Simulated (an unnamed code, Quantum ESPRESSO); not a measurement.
# Ru(0001) under a row of overlayers, part 2 of 9

Wanted: work-function changes of Ru(0001) along a row of adsorbates.

Quantum ESPRESSO 7.5; plane-wave DFT, PBE, GBRV ultrasoft pseudopotentials; geometry by the unnamed code with PAW datasets.

So far. Step 2 (Relaxation with the unnamed code, clean face): The relaxation lowers the energy by 3 meV an atom. Held were the atoms numbered 1 and 2; the forces quoted are those on the free ones.

## (3) Ground state, clean face

The effective screening medium with bc1 puts vacuum on both sides and removes the images along the normal. The slab must sit about z = 0, symmetry is kept, and the .esm1 file holds the planar potential.

Level of this step: plane-wave DFT, PBE, GBRV ultrasoft pseudopotentials (Quantum ESPRESSO 7.5).

Input file clean.esm.in:

```
&control
  prefix = 'clean.esm'
  outdir = './out'
  pseudo_dir = './pseudo'
  calculation = 'scf'
  tprnfor = .true.
/
&system
  ibrav = 0
  nat = 4
  ntyp = 1
  ecutwfc = 40
  ecutrho = 200
  occupations = 'smearing'
  smearing = 'mv'
  degauss = 0.02
  assume_isolated = 'esm'
  esm_bc = 'bc1'
/
&electrons
  conv_thr = 1e-07
  mixing_beta = 0.4
  electron_maxstep = 120
  mixing_mode = 'local-TF'
/
ATOMIC_SPECIES
  Ru  101.0700  ru_pbe_v1.2.uspp.F.UPF
CELL_PARAMETERS angstrom
  2.69999999998962 0.00000000000000 0.00000000000000
  1.34999999999481 2.33826859020899 0.00000000000000
  0.00000000000000 0.00000000000000 22.41520000000000
ATOMIC_POSITIONS crystal
  Ru  0.666666666667 0.666666666667 -0.142319924951
  Ru  0.000000000000 0.000000000000 -0.046920374651
  Ru  0.666666666667 0.666666666667 0.049266127868
  Ru  -0.000000000000 -0.000000000000 0.142319924951
K_POINTS automatic
  12 12 1 0 0 0
```

On the command line:

```
OMP_NUM_THREADS=1 mpirun -n 4 pw.x -nk 4 -in clean.esm.in > clean.esm.out
```

Log:

```text
Program PWSCF v.7.5 starts
[citation notice left out]

     Parallel version (MPI & OpenMP), running on       4 processor cores
     Number of MPI processes:                 4
     Threads/MPI process:                     1

     MPI processes distributed on     1 nodes
[...]
Current dimensions of program PWSCF are:
     Max number of different atomic species (ntypx) = 10
     Max number of k-points (npk) =  40000
     Max angular momentum in pseudopotentials (lmaxx) =  4
     Message from routine setup:
     using ibrav=0 with symmetry is DISCOURAGED, use correct ibrav instead

     K-points division:     npool     =       4
     Subspace diagonalization in iterative solution of the eigenvalue problem:
     a serial algorithm will be used

     G-vector sticks info
     --------------------
     sticks:   dense  smooth     PW     G-vecs:    dense   smooth      PW
     Sum         361     295     91                45719    32625    6139

     Using Slab Decomposition

     bravais-lattice index     =            0
     lattice parameter (alat)  =       5.1023  a.u.
     unit-cell volume          =     954.9868 (a.u.)^3
     number of atoms/cell      =            4
     number of atomic types    =            1
     number of electrons       =        64.00
     number of Kohn-Sham states=           38
     kinetic-energy cutoff     =      40.0000  Ry
     charge density cutoff     =     200.0000  Ry
     scf convergence threshold =      1.0E-07
     mixing beta               =       0.4000
     number of iterations used =            8  local-TF  mixing
     Exchange-correlation= SLA  PW   PBE  PBE
                           (   1   4   3   4   0   0   0)

     Effective Screening Medium Method
     =================================
     Boundary Conditions: Vacuum-Slab-Vacuum
     total charge in unit cell        =   0.0000
     grid points for fit at edges     =        4

     celldm(1)=   5.102261  celldm(2)=   0.000000  celldm(3)=   0.000000
     celldm(4)=   0.000000  celldm(5)=   0.000000  celldm(6)=   0.000000

     crystal axes: (cart. coord. in units of alat)
               a(1) = (   1.000000   0.000000   0.000000 )
               a(2) = (   0.500000   0.866025   0.000000 )
               a(3) = (   0.000000   0.000000   8.301926 )

     reciprocal axes: (cart. coord. in units 2 pi/alat)
               b(1) = (  1.000000 -0.577350  0.000000 )
               b(2) = (  0.000000  1.154701  0.000000 )
               b(3) = (  0.000000  0.000000  0.120454 )

     PseudoPot. # 1 for Ru read from file:
     ./pseudo/ru_pbe_v1.2.uspp.F.UPF
     Pseudo is Ultrasoft + core correction, Zval = 16.0
     Generated by new atomic code, or converted to UPF format
     Using radial grid of  967 points,  6 beta functions with:
                l(1) =   0
                l(2) =   0
                l(3) =   1
                l(4) =   1
                l(5) =   2
                l(6) =   2
     Q(r) pseudized with  8 coefficients,  rinner =    1.300   1.300   1.300
                                                       1.300   1.300

     atomic species   valence    mass     pseudopotential
     Ru               16.00   101.07000     Ru( 1.00)

      6 Sym. Ops. (no inversion) found

   Cartesian axes

     site n.     atom                  positions (alat units)
         1        Ru     tau(   1) = (   1.0000000   0.5773503  -1.1815295  )
         2        Ru     tau(   2) = (   0.0000000   0.0000000  -0.3895295  )
         3        Ru     tau(   3) = (   1.0000000   0.5773503   0.4090037  )
         4        Ru     tau(   4) = (   0.0000000   0.0000000   1.1815295  )

     number of k points=    19  Marzari-Vanderbilt smearing, width (Ry)=  0.0200
                       cart. coord. in units 2pi/alat
        k(    1) = (   0.0000000   0.0000000   0.0000000), wk =   0.0138889
        k(    2) = (   0.0000000   0.0962250   0.0000000), wk =   0.0833333
        k(    3) = (   0.0000000   0.1924501   0.0000000), wk =   0.0833333
        k(    4) = (   0.0000000   0.2886751   0.0000000), wk =   0.0833333
        k(    5) = (   0.0000000   0.3849002   0.0000000), wk =   0.0833333
        k(    6) = (   0.0000000   0.4811252   0.0000000), wk =   0.0833333
        k(    7) = (   0.0000000  -0.5773503   0.0000000), wk =   0.0416667
        k(    8) = (   0.0833333   0.1443376   0.0000000), wk =   0.0833333
        k(    9) = (   0.0833333   0.2405626   0.0000000), wk =   0.1666667
        k(   10) = (   0.0833333   0.3367877   0.0000000), wk =   0.1666667
[...]
k(   19) = (   0.3333333  -0.5773503   0.0000000), wk =   0.0277778

     Dense  grid:    45719 G-vectors     FFT dimensions: (  24,  24, 192)

     Smooth grid:    32625 G-vectors     FFT dimensions: (  24,  24, 180)

     Initial potential from superposition of free atoms

     starting charge      59.9999, renormalised to      64.0000

     negative rho (up, down):  3.249E-01 0.000E+00
     Starting wfcs are   52 randomized atomic wfcs

     Self-consistent Calculation

     iteration #  1     ecut=    40.00 Ry     beta= 0.40
     Davidson diagonalization with overlap
     ethr =  1.00E-02,  avg # of iterations =  2.2

     negative rho (up, down):  3.253E-01 0.000E+00

     total energy              =    -777.39740850 Ry
     estimated scf accuracy    <       4.59742819 Ry

     iteration #  2     ecut=    40.00 Ry     beta= 0.40
[...]
negative rho (up, down):  3.728E-01 0.000E+00

[...]
total energy              =    -775.69551472 Ry
     estimated scf accuracy    <       2.76667438 Ry

     iteration #  3     ecut=    40.00 Ry     beta= 0.40
[...]
negative rho (up, down):  3.626E-01 0.000E+00

[...]
total energy              =    -776.54227145 Ry
     estimated scf accuracy    <       1.17615747 Ry

     iteration #  4     ecut=    40.00 Ry     beta= 0.40
[...]
negative rho (up, down):  3.666E-01 0.000E+00

[...]
total energy              =    -776.78639411 Ry
     estimated scf accuracy    <       0.06726862 Ry

     iteration #  5     ecut=    40.00 Ry     beta= 0.40
[...]
negative rho (up, down):  3.689E-01 0.000E+00

[...]
total energy              =    -776.85629487 Ry
     estimated scf accuracy    <       0.04184875 Ry

     iteration # 10     ecut=    40.00 Ry     beta= 0.40
[...]
c_bands:  3 eigenvalues not converged
[...]
negative rho (up, down):  3.278E-01 0.000E+00

[...]
total energy              =    -776.83996554 Ry
     estimated scf accuracy    <       0.15791042 Ry

     iteration # 11     ecut=    40.00 Ry     beta= 0.40
[...]
negative rho (up, down):  3.229E-01 0.000E+00

[...]
total energy              =    -776.87572835 Ry
     estimated scf accuracy    <       0.00198983 Ry

     iteration # 12     ecut=    40.00 Ry     beta= 0.40
[...]
c_bands:  1 eigenvalues not converged
     c_bands:  3 eigenvalues not converged
     c_bands:  1 eigenvalues not converged
[...]
negative rho (up, down):  3.204E-01 0.000E+00

[...]
total energy              =    -776.87109285 Ry
     estimated scf accuracy    <       0.03125156 Ry

     iteration # 13     ecut=    40.00 Ry     beta= 0.40
[...]
negative rho (up, down):  3.180E-01 0.000E+00

[...]
total energy              =    -776.87750008 Ry
     estimated scf accuracy    <       0.00053717 Ry

     iteration # 14     ecut=    40.00 Ry     beta= 0.40
[...]
negative rho (up, down):  3.154E-01 0.000E+00

[...]
total energy              =    -776.87963375 Ry
     estimated scf accuracy    <       0.00059832 Ry

[...]
iteration # 18     ecut=    40.00 Ry     beta= 0.40
[...]
c_bands:  1 eigenvalues not converged
[...]
negative rho (up, down):  3.156E-01 0.000E+00

[...]
total energy              =    -776.88043637 Ry
     estimated scf accuracy    <       0.00001857 Ry

     iteration # 19     ecut=    40.00 Ry     beta= 0.40
[...]
negative rho (up, down):  3.154E-01 0.000E+00

[...]
total energy              =    -776.88030354 Ry
     estimated scf accuracy    <       0.00002764 Ry

     iteration # 20     ecut=    40.00 Ry     beta= 0.40
[...]
negative rho (up, down):  3.154E-01 0.000E+00

[...]
total energy              =    -776.88027419 Ry
     estimated scf accuracy    <       0.00000149 Ry

     iteration # 21     ecut=    40.00 Ry     beta= 0.40
[...]
c_bands:  3 eigenvalues not converged
[...]
negative rho (up, down):  3.154E-01 0.000E+00

[...]
total energy              =    -776.88029236 Ry
     estimated scf accuracy    <       0.00000737 Ry

     iteration # 22     ecut=    40.00 Ry     beta= 0.40
[...]
negative rho (up, down):  3.154E-01 0.000E+00

[...]
total energy              =    -776.88031198 Ry
     estimated scf accuracy    <       0.00000109 Ry

     iteration # 23     ecut=    40.00 Ry     beta= 0.40
[...]
negative rho (up, down):  3.154E-01 0.000E+00

[...]
total energy              =    -776.88030212 Ry
     estimated scf accuracy    <       0.00000038 Ry

     iteration # 24     ecut=    40.00 Ry     beta= 0.40
[...]
negative rho (up, down):  3.154E-01 0.000E+00

[...]
total energy              =    -776.88028092 Ry
     estimated scf accuracy    <       0.00000012 Ry

     iteration # 25     ecut=    40.00 Ry     beta= 0.40
[...]
negative rho (up, down):  3.154E-01 0.000E+00

[...]
End of self-consistent calculation

          k = 0.0000 0.0000 0.0000 (  4057 PWs)   bands (ev):

   -78.3511 -78.2448 -77.8523 -77.8071 -48.6946 -48.2573 -47.8962 -47.8962
   -47.8044 -47.8044 -47.7307 -47.6040 -47.4080 -47.4080 -47.3622 -47.3622
   -12.6077 -11.4196 -11.0073 -10.6820  -7.9162  -7.9162  -7.7418  -7.7418
    -7.7198  -7.6316  -7.1700  -7.1700  -7.0441  -7.0441  -6.8444  -5.8957
    -5.8957  -4.9729  -4.9133  -4.9133  -4.0910  -4.0907

          k = 0.0000 0.0962 0.0000 (  4035 PWs)   bands (ev):

   -78.3422 -78.2385 -77.8456 -77.8003 -48.6768 -48.2597 -47.9402 -47.9110
   -47.8770 -47.8151 -47.7049 -47.6120 -47.4548 -47.4194 -47.4103 -47.3738
   -12.3594 -11.1855 -10.7966 -10.4388  -8.1852  -8.0056  -7.8944  -7.7332
    -7.6561  -7.5808  -7.2754  -7.1406  -7.0122  -6.8769  -6.7828  -6.0653
    -5.9516  -5.4565  -5.1875  -4.9719  -4.6519  -4.0965

          k = 0.0000 0.1925 0.0000 (  4041 PWs)   bands (ev):

   -78.3176 -78.2213 -77.8274 -77.7817 -48.6284 -48.2884 -48.0560 -48.0096
   -47.9510 -47.8446 -47.6870 -47.6449 -47.5742 -47.5301 -47.4505 -47.4053
   -11.7041 -10.6252 -10.3273  -9.8403  -8.7211  -8.4919  -8.3095  -7.8327
    -7.6497  -7.2527  -7.2300  -7.0215  -6.9494  -6.6762  -6.5228  -6.3875
    -6.0681  -5.8333  -5.3437  -5.0636  -4.1653  -4.1201

          k = 0.0000 0.2887 0.0000 (  4075 PWs)   bands (ev):

   -78.2833 -78.1984 -77.8025 -77.7562 -48.5678 -48.3970 -48.2247 -48.0951
   -48.0042 -47.8856 -47.7729 -47.7303 -47.6638 -47.6144 -47.4927 -47.4482
   -11.0207 -10.3409 -10.1419  -9.5508  -9.1904  -8.7430  -8.6136  -7.8780
    -7.6174  -7.2626  -7.0547  -6.8340  -6.7114  -6.7064  -6.0736  -5.7849
    -5.6417  -5.1614  -5.0701  -4.9176  -4.1382  -3.5791

          k = 0.0000 0.3849 0.0000 (  4085 PWs)   bands (ev):

   -78.2477 -78.1764 -77.7774 -77.7306 -48.5602 -48.5466 -48.3482 -48.1630
   -48.0564 -47.9270 -47.9151 -47.8491 -47.6756 -47.6424 -47.5346 -47.4907
   -10.9177 -10.6494 -10.4008  -9.8385  -9.3914  -9.1800  -8.7156  -7.5044
    -7.4563  -7.2153  -6.9939  -6.5132  -6.1238  -5.4663  -5.3405  -4.7723
    -4.7064  -4.6116  -4.3269  -4.2170  -4.0300  -3.4687

          k = 0.0000 0.4811 0.0000 (  4107 PWs)   bands (ev):

   -78.2205 -78.1614 -77.7590 -77.7117 -48.6822 -48.6212 -48.3608 -48.2413
   -48.0940 -48.0066 -47.9575 -47.8983 -47.6954 -47.6506 -47.5651 -47.5217
   -11.0995 -10.9782 -10.7852 -10.0535  -9.5982  -9.5216  -8.8462  -7.6970
    -7.6245  -6.6502  -6.5373  -6.3672  -5.2332  -4.9759  -4.2445  -3.9714
    -3.8002  -3.6636  -3.6251  -3.3902  -3.2361  -3.0389

[...]
the Fermi energy is    -5.0859 ev

!    total energy              =    -776.88020834 Ry
     estimated scf accuracy    <       0.00000008 Ry
     smearing contrib. (-TS)   =       0.00069524 Ry
     internal energy E=F+TS    =    -776.88090358 Ry

     The total energy is F=E-TS. E is the sum of the following terms:
     one-electron contribution =   11875.42633775 Ry
     hartree contribution      =   -5957.61053428 Ry
     xc contribution           =    -103.56968638 Ry
     ewald contribution        =   -6591.12702067 Ry

     convergence has been achieved in  25 iterations

     negative rho (up, down):  3.154E-01 0.000E+00

     Forces acting on atoms (cartesian axes, Ry/au):

     atom    1 type  1   force =     0.00000000    0.00000000    0.01900969
     atom    2 type  1   force =     0.00000000    0.00000000   -0.01753650
     atom    3 type  1   force =     0.00000000    0.00000000   -0.00022767
     atom    4 type  1   force =     0.00000000    0.00000000   -0.00085367

     Total force =     0.025878     Total SCF correction =     0.002763
     SCF correction compared to forces is large: reduce conv_thr to get better values

[...]
=------------------------------------------------------------------------------=
   JOB DONE.
=------------------------------------------------------------------------------=
[...]
```

Numbers from this step:

| Item | Value |
| --- | --- |
| free energy | -10569.9937 eV |
| Fermi energy | -5.086 eV |
| vacuum line at the lower end of the cell, over the Fermi level | 5.097 eV |
| vacuum line at the upper end of the cell, over the Fermi level | 5.075 eV |

The potential energy, planar mean oscillates, so the rows of the table below give means over windows of 1 Å about each position, cut where the curve ends. Its maxima inside the range that stand out by 2 % of the span (Å: eV): -2.1: -1.82, 0.0: -1.90, 2.1: -2.49. Its minima: -3.1: -48.5, -1.1: -49.2, 1.1: -48.6, 3.1: -48.5.

Electrostatic potential energy of an electron; zero at the Fermi level. Potential energy, planar mean against z; means over each step:

| z (Å) | potential energy, planar mean (eV) |
| --- | --- |
| -11 | 5.10 |
| -10 | 5.10 |
| -9 | 5.10 |
| -8 | 5.10 |
| -7 | 5.09 |
| -6 | 5.03 |
| -5 | 4.24 |
| -4 | -7.16 |
| -3 | -33.0 |
| -2 | -6.12 |
| -1 | -35.6 |
| 0 | -5.27 |
| 1 | -35.1 |
| 2 | -7.51 |
| 3 | -33.1 |
| 4 | -7.20 |
| 5 | 4.21 |
| 6 | 5.01 |
| 7 | 5.07 |
| 8 | 5.07 |
| 9 | 5.07 |
| 10 | 5.07 |
| 11 | 5.07 |

The vacuum levels are read from the outermost 0.7 Å of the cell on either side.

The run needed 25 iterations to bring the estimated error under 1e-07 Ry; the largest force on any atom, held or free, is 0.49 eV/Å.

Inside the slab this potential holds the local part of the pseudopotentials, which can be repulsive at the nuclei; only its value in the vacuum has a meaning of its own.

[end of part 2 of 9]

[Logs are printed without paths, hosts, clocks, repeated set-up lines and the standing remarks that a program may print on its own settings, such as how far it seeks lower states.]

[Hosts, paths, dates, database ids (printed as entryN), source tags and the programs' standing remarks are cut or masked in the printed files.]

[Maps of the electrostatic potential energy from the unnamed code leave out the sawtooth potential of an applied field or a dipole correction, so their vacuum need not be flat; planar profiles and work functions include it.]
